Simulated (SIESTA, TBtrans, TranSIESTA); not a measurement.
# Transport through Li chain with one Pd atom in line (relaxed at zero bias, lead layers held), part 2 of 3

Wanted: T(E) and the current-voltage curve of Li chain with one Pd atom in line (relaxed at zero bias, lead layers held). The current runs along the third cell vector; the first and last atoms are layers of the leads.

SIESTA 5.4.2, TranSIESTA 5.4.2 and TBtrans 5.4.2; PBE, numerical atomic orbitals (DZP), PseudoDojo norm-conserving files converted to PSML; Green functions with half-infinite leads (the session's first sound run).

So far. Step 2 (Relaxing the channel): The path lists 8 of the run's 9 geometries; the energy of the last one is missing from the table. From the first geometry to the last the energy changes by -0.241 eV. Step 3 (Bulk run of the lead): SIESTA lists orbital radii in bohr. The longest on the lead's atoms, 8.99 bohr, is 4.76 Å, so two such orbitals overlap up to 9.51 Å; the nearest atoms of layers two apart are 11.80 Å apart.

In doubt: a PseudoDojo file used here is known to give poor structures and forces, which bears on pressures, cells, forces and phonons.

## 4. Self-consistent junction, 0 V, case first run

This step: PBE, numerical atomic orbitals (DZP), PseudoDojo norm-conserving files converted to PSML; open system by non-equilibrium Green functions (TranSIESTA 5.4.2).

System of this step: Li chain with one Pd atom in line as built, then relaxed. The cell holds 11 atoms: 10 Li and 1 Pd. Its edges and angles: a = 9.000 Å, b = 9.000 Å, c = 31.780 Å, α = 90.0°, β = 90.0°, γ = 90.0°. Regions: left electrode layer, 3 atoms (3 Li); scattering region, 5 atoms (4 Li and 1 Pd); right electrode layer, 3 atoms (3 Li). Vacuum lies along a and b. The structure's axis is c.

Now the junction itself. A periodic cycle gives a start, then the density is found from Green functions with open boundaries, summed on a complex contour that starts below the deepest valence shell.

File DEV.fdf:

```
SystemLabel DEV
NumberOfAtoms 11
NumberOfSpecies 2
%block ChemicalSpeciesLabel
  1 3 Li
  2 46 Pd
%endblock ChemicalSpeciesLabel
LatticeConstant 1.0 Ang
%block LatticeVectors
  9.000000 0.000000 0.000000
  0.000000 9.000000 0.000000
  0.000000 0.000000 31.780400
%endblock LatticeVectors
AtomicCoordinatesFormat Ang
%block AtomicCoordinatesAndAtomicSpecies
  4.500000 4.500000 1.475000 1
  4.500000 4.500000 4.425000 1
  4.500000 4.500000 7.375000 1
  4.500000 4.500000 10.402838 1
  4.500000 4.500000 13.594256 1
  4.500000 4.500000 15.890201 2
  4.500000 4.500000 18.186143 1
  4.500000 4.500000 21.377563 1
  4.500000 4.500000 24.405400 1
  4.500000 4.500000 27.355400 1
  4.500000 4.500000 30.305400 1
%endblock AtomicCoordinatesAndAtomicSpecies
XC.Functional GGA
XC.Authors PBE
PAO.BasisSize DZP
PAO.EnergyShift 0.01 Ry
PAO.SplitNorm 0.15
Mesh.Cutoff 300 Ry
ElectronicTemperature 300 K
Spin non-polarized
MaxSCFIterations 200
SCF.MustConverge true
SCF.DM.Tolerance 0.002
SCF.H.Tolerance 0.03 eV
TS.SCF.DM.Tolerance 0.0001
TS.SCF.H.Tolerance 2.205e-04 Ry
SCF.Mixer.Method Pulay
SCF.Mixer.Weight 0.1
SCF.Mixer.History 10
WriteMullikenPop 1
PAO.Polarization.NonPerturbative true
%block kgrid.MonkhorstPack
  1 0 0 0.0
  0 1 0 0.0
  0 0 5 0.0
%endblock kgrid.MonkhorstPack
%block TS.Elecs
  Left
  Right
%endblock TS.Elecs
%block TS.Elec.Left
  HS ELEC.TSHS
  chemical-potential Left
  semi-inf-direction -A3
  electrode-position 1
  bulk true
  Eta 0.0001 eV
  Out-of-core true
  tbt.Out-of-core false
%endblock TS.Elec.Left
%block TS.Elec.Right
  HS ELEC.TSHS
  chemical-potential Right
  semi-inf-direction +A3
  electrode-position end -1
  bulk true
  Eta 0.0001 eV
  Out-of-core true
  tbt.Out-of-core false
%endblock TS.Elec.Right
%block TS.ChemPots
  Left
  Right
%endblock TS.ChemPots
%block TS.ChemPot.Left
  mu V/2
  contour.eq
    begin
      C-Left
      T-Left
    end
%endblock TS.ChemPot.Left
%block TS.Contour.C-Left
  part circle
  from -110.0 eV + V/2 to -10 kT + V/2
  points 40
  method g-legendre
%endblock TS.Contour.C-Left
%block TS.Contour.T-Left
  part tail
  from prev to inf
  points 10
  method g-fermi
%endblock TS.Contour.T-Left
%block TS.ChemPot.Right
  mu -V/2
  contour.eq
    begin
      C-Right
      T-Right
    end
%endblock TS.ChemPot.Right
%block TS.Contour.C-Right
  part circle
  from -110.0 eV - V/2 to -10 kT - V/2
  points 40
  method g-legendre
%endblock TS.Contour.C-Right
%block TS.Contour.T-Right
  part tail
  from prev to inf
  points 10
  method g-fermi
%endblock TS.Contour.T-Right
TS.Elecs.Neglect.Principal true
TS.Contours.Eq.Pole 2.5 eV
%block TS.Contours.nEq
  neq
%endblock TS.Contours.nEq
%block TS.Contour.nEq.neq
  part line
  from -|V|/2 - 5 kT to |V|/2 + 5 kT
  delta 0.02 eV
  method mid-rule
%endblock TS.Contour.nEq.neq
SaveElectrostaticPotential true
DM.UseSaveDM true
SolutionMethod transiesta
TS.Voltage 0 eV
TS.SCF.dQ.Converge false
TS.Contours.nEq.Eta 0.005 eV
```

On the command line:

```bash
$ OMP_NUM_THREADS=1 mpirun -n 2 siesta DEV.fdf > main.scf0.out
```

Log:

```text
[set-up: chosen lines alone; mixer, timer, moment and ruler lines and repeats of a warning are left out throughout]
                           *  WELCOME TO SIESTA  *
reinit: Reading from file DEV.fdf
reinit: System Label: DEV
Semicore shell(s) with  2 electrons included in the valence for Li
Semicore shell(s) with  8 electrons included in the valence for Pd
# WARNING: This information might be incomplete!
siesta: System type = bulk
initatomlists: Number of atoms, orbitals, and projectors:     11    79    98
redata: Spin configuration                          = none
redata: Mesh Cutoff                                 =   300.0000 Ry
redata: Max. number of SCF Iter                     =      200
Total number of electrons:    48.000000
siesta: k-grid: Number of k-points = 3
ts: Voltage                                         =    0.0000 Volts
ts: Electronic temperature                          =  300.000000 K
ts: Solution method                                 =    BTD
ts:           >> Electrodes <<
ts: >> Left
ts:   Semi-infinite direction for electrode         = negative wrt. E3
ts:   Chemical shift                                =    0.000000 eV
ts:   Electronic temperature                        =  300.000000 K
ts:   Bulk H, S in electrode region                 =    T
ts: >> Right
ts:   Semi-infinite direction for electrode         = positive wrt. E3
ts:   Chemical shift                                =    0.000000 eV
ts:   Electronic temperature                        =  300.000000 K
ts:   Bulk H, S in electrode region                 =    T
ts:            >> Residual contour <<
ts:    Number of poles                              =   16
ts:          >> Equilibrium contour <<
 Left principal cell is perfect!
 Right principal cell is perfect!
Attempting to read DM, EDM from TSDE file... Failed...
Attempting to read DM from file... Failed...
transiesta: Initialization run using siesta
InitMesh: MESH = 96 x 96 x 360 = 3317760
InitMesh: Mesh cutoff (required, used) =   300.000   314.456 Ry
[...]
iscf     Eharris(eV)        E_KS(eV)     FreeEng(eV)     dDmax    Ef(eV) dHmax(eV)
   scf:    1    -5612.883019    -5624.750563    -5624.759566  0.737501 -3.726942 21.068023
   scf:    2    -5628.032944    -5627.573353    -5627.578152  0.160775 -3.492698  8.373539
   scf:    3    -5630.473629    -5629.710511    -5629.719329  0.141612 -3.639689  7.108159
   scf:    4    -5323.267254    -5532.947447    -5533.012817  1.527290 -2.982593 76.358504
   scf:    5    -5582.321516    -5626.371148    -5626.379110  1.341866 -3.694376 17.653185
   scf:    6    -5631.325962    -5630.468012    -5630.485563  0.192570 -3.466555  1.463426
   scf:    7    -5627.855428    -5629.512960    -5629.524497  0.069745 -3.518798  8.113303
   scf:    8    -5629.413409    -5629.464934    -5629.475788  0.007640 -3.513963  8.321986
   scf:    9    -5630.826820    -5630.317559    -5630.333366  0.050324 -3.418797  3.606242
   scf:   10    -5630.527582    -5630.437935    -5630.454433  0.027803 -3.409019  2.142784
   scf:   11    -5629.986439    -5630.247255    -5630.261494  0.025675 -3.413932  4.128475
   scf:   12    -5630.020255    -5630.138379    -5630.152044  0.008300 -3.417355  4.914481
   scf:   13    -5630.549923    -5630.373889    -5630.389643  0.018697 -3.405880  2.959654
   scf:   14    -5630.425941    -5630.400696    -5630.416787  0.004098 -3.404206  2.632723
   scf:   15    -5620.668936    -5627.555253    -5627.618837  0.263037 -3.317008 13.165049
   scf:   16    -5630.873809    -5630.484982    -5630.513968  0.250254 -3.386971  0.767501
   scf:   17    -5630.343916    -5630.460645    -5630.479503  0.028586 -3.402791  1.649416
   scf:   18    -5629.921977    -5630.353003    -5630.389946  0.064605 -3.374278  2.837094
   scf:   19    -5630.441696    -5630.494146    -5630.517336  0.056271 -3.397176  0.617832
   scf:   20    -5630.464136    -5630.481301    -5630.502361  0.005557 -3.400660  1.140427
   scf:   21    -5630.488031    -5630.484764    -5630.506323  0.001066 -3.399923  1.028164
   scf:   22    -5630.481596    -5630.483201    -5630.504531  0.000508 -3.400263  1.080357
   scf:   23    -5630.491334    -5630.487445    -5630.509456  0.001528 -3.399246  0.929973
   scf:   24    -5630.486935    -5630.487191    -5630.509165  0.000098 -3.399325  0.939584
[... further lines left out ...]
ts-q:    29.529     8.482     0.539     8.482     0.539  0.806E-01
ts-scf:    7    -5715.307067    -5715.119325    -5715.119325  0.022628 -3.393341  2.024037
ts-q:    29.470     8.482     0.538     8.482     0.538  0.202E-01
ts-scf:    8    -5714.792312    -5714.961259    -5714.961259  0.012353 -3.393341  0.823706
ts-q:    29.466     8.482     0.538     8.482     0.538  0.160E-01
ts-scf:    9    -5714.935860    -5714.948233    -5714.948233  0.001119 -3.393341  0.743364
ts-q:    29.439     8.482     0.537     8.482     0.537 -0.119E-01
ts-scf:   10    -5714.763472    -5714.857120    -5714.857120  0.008666 -3.393341  0.166485
ts-q:    29.421     8.482     0.537     8.482     0.537 -0.300E-01
ts-scf:   11    -5714.726268    -5714.792456    -5714.792456  0.006235 -3.393341  0.217321
ts-q:    29.421     8.482     0.537     8.482     0.537 -0.299E-01
ts-scf:   12    -5714.792617    -5714.792537    -5714.792537  0.000009 -3.393341  0.216812
mix: Pulay -- inversion failed, > SVD [rank/size] 5 / 9
ts-q:    29.425     8.482     0.537     8.482     0.537 -0.260E-01
ts-scf:   13    -5714.821341    -5714.807118    -5714.807118  0.001492 -3.393341  0.129691
ts-q:    29.429     8.482     0.537     8.482     0.537 -0.219E-01
ts-scf:   14    -5714.836307    -5714.821924    -5714.821924  0.001491 -3.393341  0.040500
ts-q:    29.430     8.482     0.537     8.482     0.537 -0.209E-01
ts-scf:   15    -5714.828922    -5714.825463    -5714.825463  0.000355 -3.393341  0.018717
ts-q:    29.431     8.482     0.537     8.482     0.537 -0.205E-01
ts-scf:   16    -5714.828396    -5714.826946    -5714.826946  0.000161 -3.393341  0.009230
ts-q:    29.431     8.482     0.537     8.482     0.537 -0.201E-01
ts-scf:   17    -5714.829773    -5714.828376    -5714.828376  0.000147 -3.393341  0.000255
ts-q:    29.431     8.482     0.537     8.482     0.537 -0.201E-01
ts-scf:   18    -5714.828024    -5714.828198    -5714.828198  0.000017 -3.393341  0.000986
SCF Convergence by DM+H criterion
max |DM_out - DM_in|         :     0.0000173615
max |H_out - H_in|      (eV) :     0.0009863511
     Q(TS) - Q(dev)          :    -0.0201240957
SCF cycle converged after 18 iterations
[...]
siesta: E_KS(eV) =            -5630.4041
[...]
Max    0.124862    constrained
[...]
Max    0.124862    constrained
[...]
transiesta: Charge distribution, target =     48.00000
Total charge                  [Q]  :     47.97988
Device                        [D]  :     29.43106
Left                          [E1] :     8.48167
Left                 / device [C1] :     0.53732
Right                         [E2] :     8.48167
Right                / device [C2] :     0.53732
Other                         [O]  :      0.51082
Excess charge                [dQ]  : -2.01241E-02
[...]
siesta: Final energy (eV):
siesta:  Band Struct. =   -1585.376932
siesta:       Kinetic =    2660.356406
siesta:       Hartree =    3965.750879
siesta:         Edftu =       0.000000
siesta:       Eso     =       0.000000
siesta:    Ext. field =       0.000000
siesta:         Exch. =    -965.461122
siesta:         Corr. =     -52.252080
siesta:     Bulk bias =       0.000000
siesta:   Exch.-corr. =   -1017.713201
siesta:  Ion-electron =  -11133.408065
siesta:       Ion-ion =    -105.390080
siesta:       Ekinion =       0.000000
siesta: D3 dispersion =       0.000000
siesta:         Total =   -5630.404062
ts:         E-dN  =       0.000000
ts:     Band Stru =    -946.382119
ts:       Kinetic =    1816.007797
ts:      Ion-elec =  -10373.483593
ts:         Total =   -5714.828198
siesta:         Fermi =      -3.393341
siesta: Atomic forces (eV/Ang):
siesta:      1   -0.000000   -0.000000    0.021558
siesta:      2   -0.000000    0.000000   -0.044655
siesta:      3   -0.000000    0.000000   -0.012373
siesta:      4   -0.000000   -0.000000    0.124862
siesta:      5   -0.000000   -0.000000   -0.006137
siesta:      6    0.000000   -0.000000   -0.000010
siesta:      7   -0.000000    0.000000    0.006150
siesta:      8    0.000000   -0.000000   -0.124862
siesta:      9   -0.000000    0.000000    0.012372
siesta:     10    0.000000   -0.000000    0.044655
siesta:     11    0.000000   -0.000000   -0.021558
siesta: ----------------------------------------
siesta:    Tot    0.000000   -0.000000    0.000002
[...]
WARNING: BASIS_ENTHALPY and BASIS_HARRIS_ENTHALPY files are deprecated. They will be removed in future releases.
[...]
Mulliken Atomic Populations:
Atom #   charge [q] valence [e]  Species
     1    -0.000345    3.000345  Li
     2     0.007421    2.992579  Li
     3    -0.012824    3.012824  Li
     4     0.079710    2.920290  Li
     5    -0.042328    3.042328  Li
     6    -0.043142   18.043142  Pd
     7    -0.042329    3.042329  Li
     8     0.079710    2.920290  Li
     9    -0.012824    3.012824  Li
    10     0.007421    2.992579  Li
    11    -0.000345    3.000345  Li
--------------------
 Total     0.020124
dhscf: Vacuum level (max, mean) =    0.387433    0.011868 eV
[...]
Job completed
Job completed
```

Wall time 4.5 min (2 MPI ranks of Intel Xeon Platinum 8259CL at 2.50GHz (Skylake/Cascade Lake), shared host); peak memory 0.87 GiB.

Numbers from this step:

| Quantity | Value |
| --- | --- |
| orbitals | 79 |
| excess charge of the open region | -0.0201 e |

The open region is not held to a fixed charge; it ends 0.020 electron under neutrality, which is small.

## 5. Transmission at zero bias, case first run

This step: PBE, numerical atomic orbitals (DZP), PseudoDojo norm-conserving files converted to PSML; open system by non-equilibrium Green functions (TBtrans 5.4.2).

T(E) comes from the Green function of the saved Hamiltonian with both leads attached, energy by energy.

File TBT.fdf:

```
TS.Voltage 0 eV
%block TBT.k
  1 0 0 0.0
  0 1 0 0.0
  0 0 1 0.0
%endblock TBT.k
%block TBT.Contour.line
  from -2.0125 eV to 2.0125 eV
  delta 0.025 eV
  method mid-rule
%endblock TBT.Contour.line
TBT.T.Bulk true
TBT.DOS.Gf true
TBT.T.Eig 3
TBT.Elecs.Eta 0.0001 eV
TBT.DOS.A true
TBT.Current.Orb true
%include DEV.fdf
```

On the command line:

```bash
$ OMP_NUM_THREADS=1 mpirun -n 2 tbtrans TBT.fdf > main.tbt0.out
```

Log:

```text
[set-up: chosen lines alone; mixer, timer, moment and ruler lines and repeats of a warning are left out throughout]
                           *  WELCOME TO TBtrans  *
reinit: Reading from file TBT.fdf
reinit: System Label: DEV
tbt: Number of transport k-points = 1
tbt: Electronic temperature (reference)             =  300.0000 K
tbt: No applied bias
tbt:           >> Electrodes <<
tbt: >> Left
tbt:   Chemical shift                               =    0.000000 eV
tbt:   Electronic temperature                       =  300.000000 K
tbt:   Electrode self-energy imaginary Eta          =  0.1000E-03 eV
tbt: >> Right
tbt:   Chemical shift                               =    0.000000 eV
tbt:   Electronic temperature                       =  300.000000 K
tbt:   Electrode self-energy imaginary Eta          =  0.1000E-03 eV
ts:              >> TBtrans contour <<
 Left principal cell is perfect!
 Right principal cell is perfect!
Region (5): [A]-device
  [ 4 -- 8 ]
  [ 1 -- 3 ]
  [ 4 -- 6 ]
  [ 9 -- 11 ]
  [ 6 -- 8 ]
Region (2): [TRI] device region
tbt: [memory] sum of electrode and sparse: 198.066 kB
tbt: Estimated file size of DEV.TBT.nc: 1.275 MB
[...]
Currents (ensure entire Fermi function window):
Left -> Right, V [V] / I [A]:  0.00000     V /  0.00000     A
Left -> Right, V [V] / P [W]:  0.00000     V /  0.00000     W
```

Elapsed: 1.2 s, on 2 MPI ranks; peak memory 0.19 GiB.

This step gave:

```
transmission at the Fermi level : 0.8079
open channels of the lead       : 0.9995
conductance                     : 0.8141 G₀
thermopower                     : 9.718 μV/K
```

One spin; set to 0 where a lead has no channel. Transmission against energy, zero at the Fermi level:

energy (eV), transmission and a bar:
```
   -2.000      0.000 
   -1.900      0.000 
   -1.800      0.000 
   -1.700      0.000 
   -1.600      0.000 
   -1.500      0.000 
   -1.400      0.000 
   -1.300      0.000 
   -1.200      0.000 
   -1.100      0.000 
   -1.000      0.000 
   -0.900      0.000 
   -0.800      0.000 
   -0.700      0.001 
   -0.600      0.011 
   -0.500      0.052 ##
   -0.400      0.188 ######
   -0.300      0.557 #################
   -0.200      0.966 #############################
   -0.150      0.997 ##############################
   -0.100      0.945 ############################
    0.000      0.808 ########################
    0.100      0.725 ######################
    0.200      0.692 #####################
    0.300      0.687 #####################
    0.400      0.693 #####################
    0.500      0.698 #####################
    0.600      0.690 #####################
    0.700      0.663 ####################
    0.800      0.612 ##################
    0.900      0.537 ################
    1.000      0.445 #############
    1.100      0.345 ##########
    1.200      0.247 #######
    1.300      0.161 #####
    1.400      0.087 ###
    1.500      0.026 #
    1.600      0.030 #
    1.700      0.085 ###
    1.800      0.178 #####
    1.900      0.325 ##########
    2.000      0.533 ################
```

Mulliken DOS an atom, one spin over height of the atomic layer and energy from the Fermi level.

log10 of the mean of each cell in states/eV; the least values stand at a floor. Values, 12 rows by 5 columns:
```
 0.1 -0.3 -1.1 -0.3  0.1
-0.3 -0.9 -1.7 -0.9 -0.3
-0.7 -0.7 -1.4 -0.7 -0.7
-0.5 -0.5 -1.1 -0.5 -0.5
-0.5 -0.5 -0.9 -0.5 -0.5
-0.6 -0.5 -0.6 -0.5 -0.6
-0.5 -0.3  0.6 -0.3 -0.5
-0.2 -0.4 -0.3 -0.4 -0.2
-1.1 -1.6 -1.7 -1.6 -1.1
-4.6 -4.6 -3.9 -4.6 -4.6
-4.0 -2.9 -2.3 -2.9 -4.0
-4.6 -4.6 -4.5 -4.6 -4.6
```
Columns: height of the atomic layer (Å) from 10.4 to 21.4 (not evenly spaced); rows upwards: energy from the Fermi level (eV) from -2 to 2.

One spin. Open channels of the lead against energy, zero at the Fermi level:

```tsv
energy (eV)	open channels of the lead
-0.800	9.5e-8
-0.700	0.998
-0.600	0.999
-0.500	0.999
-0.400	0.999
-0.300	0.999
-0.200	0.999
-0.100	0.999
0.000	0.999
0.100	1.000
0.200	1.000
0.300	1.000
0.400	1.000
0.500	1.000
0.600	1.000
0.700	1.000
0.800	1.000
0.900	1.000
1.000	1.000
1.100	1.000
1.200	1.000
1.300	0.999
1.400	0.999
1.500	2.99
1.600	2.00
1.700	2.00
1.800	2.00
1.900	2.00
2.000	2.00
```

The density of states, device has structure finer than the step of the table below, so its rows give means over 0.1 eV, whole bins alone (the curve runs from -2 to 2 eV). Peaks (eV: height): -0.10: 25.5.

One spin; device region. Density of states, device against energy, zero at the Fermi level; means over each step:

```tsv
energy (eV)	density of states, device (states/eV)
-1.6	2.6e-4
-1.5	0.0177
-1.4	0.00204
-1.3	1.9e-4
-1.2	1.4e-4
-1.1	1.9e-4
-1.0	4.8e-4
-0.9	0.0189
-0.8	0.00636
-0.7	1.13
-0.6	2.00
-0.5	2.36
-0.4	2.73
-0.3	3.18
-0.2	3.01
-0.1	8.09
0.0	1.76
0.1	1.53
0.2	1.43
0.3	1.39
0.4	1.37
0.5	1.35
0.6	1.34
0.7	1.31
0.8	1.27
0.9	1.20
1.0	1.09
1.1	0.955
1.2	0.795
1.3	0.624
1.4	0.442
1.5	0.747
1.6	1.90
1.7	2.71
1.8	3.30
1.9	3.69
```

The eigenchannel transmission by energy, zero at the Fermi level:

```tsv
energy (eV)	channel 1	channel 2	channel 3
-2.000	5.4e-15	3.8e-17	3.7e-17
-1.900	4.2e-15	3.4e-17	3.4e-17
-1.800	2.7e-15	3.0e-17	2.9e-17
-1.700	8.6e-16	1.3e-16	2.4e-17
-1.600	5.4e-15	1.1e-16	2.0e-17
-1.500	4.7e-13	3.4e-17	1.5e-17
-1.400	2.9e-13	3.0e-17	9.5e-18
-1.300	9.7e-14	4.5e-17	6.1e-18
-1.200	6.6e-14	9.2e-17	7.8e-18
-1.100	5.0e-14	1.9e-16	1.2e-17
-1.000	2.5e-14	3.0e-16	1.4e-16
-0.900	5.9e-14	4.2e-15	4.2e-15
-0.800	1.1e-11	6.6e-15	2.3e-15
-0.700	0.00101	1.7e-14	5.4e-16
-0.600	0.0110	1.6e-14	3.0e-16
-0.500	0.0516	1.6e-14	2.1e-16
-0.400	0.188	1.4e-14	7.1e-16
-0.300	0.557	1.4e-14	1.7e-16
-0.200	0.966	1.2e-14	2.5e-16
-0.100	0.945	1.1e-14	4.6e-16
0.000	0.808	8.9e-15	1.7e-15
0.100	0.725	9.6e-15	1.6e-16
0.200	0.692	9.2e-15	1.9e-16
0.300	0.687	8.4e-15	2.4e-16
0.400	0.693	7.5e-15	3.4e-16
0.500	0.698	6.8e-15	5.3e-16
0.600	0.690	6.6e-15	9.3e-16
0.700	0.663	5.9e-15	1.8e-15
0.800	0.612	5.8e-15	4.2e-15
0.900	0.537	1.1e-14	1.1e-14
1.000	0.445	3.3e-14	3.3e-14
1.100	0.345	1.2e-13	1.2e-13
1.200	0.247	5.5e-13	5.5e-13
1.300	0.161	3.6e-12	3.6e-12
1.400	0.0872	4.9e-11	4.9e-11
1.500	0.0251	6.0e-4	6.0e-4
1.600	0.0150	0.0150	7.4e-9
1.700	0.0423	0.0423	1.4e-9
1.800	0.0892	0.0892	6.4e-10
1.900	0.163	0.163	4.2e-10
2.000	0.267	0.267	3.4e-10
```

The conductance is 0.814 G0. At the Fermi level one eigenchannel carries it, with T = 0.81. By hand: With G0 = 2e²/h = 77.48 µS, G = 0.814 × 77.48 µS = 63.1 µS, a resistance of 15.9 kΩ. Mott's formula S = −(π²k²T/3e) d ln T/dE has the factor 7.33 µV/K × eV at 300 K; T(−0.05 eV) = 0.8726 and T(+0.05 eV) = 0.7589 give a slope of -1.40 per eV and S ≈ 10.2 µV/K, against 9.72 from the full integral. The shot noise follows from the channels: F = ΣT(1 − T)/ΣT = 0.155 / 0.808 = 0.19.

(Continued in part 3 of 3.)

[Logs are printed without paths, hosts, clocks, repeated set-up lines and the standing remarks that a program may print on its own settings, such as how far it seeks lower states.]

[Hosts, paths, dates, database ids (printed as entryN), source tags and the programs' standing remarks are cut or masked in the printed files.]

[The hand estimate by Mott's formula is printed only where it lies within 25 % of the full integral.]
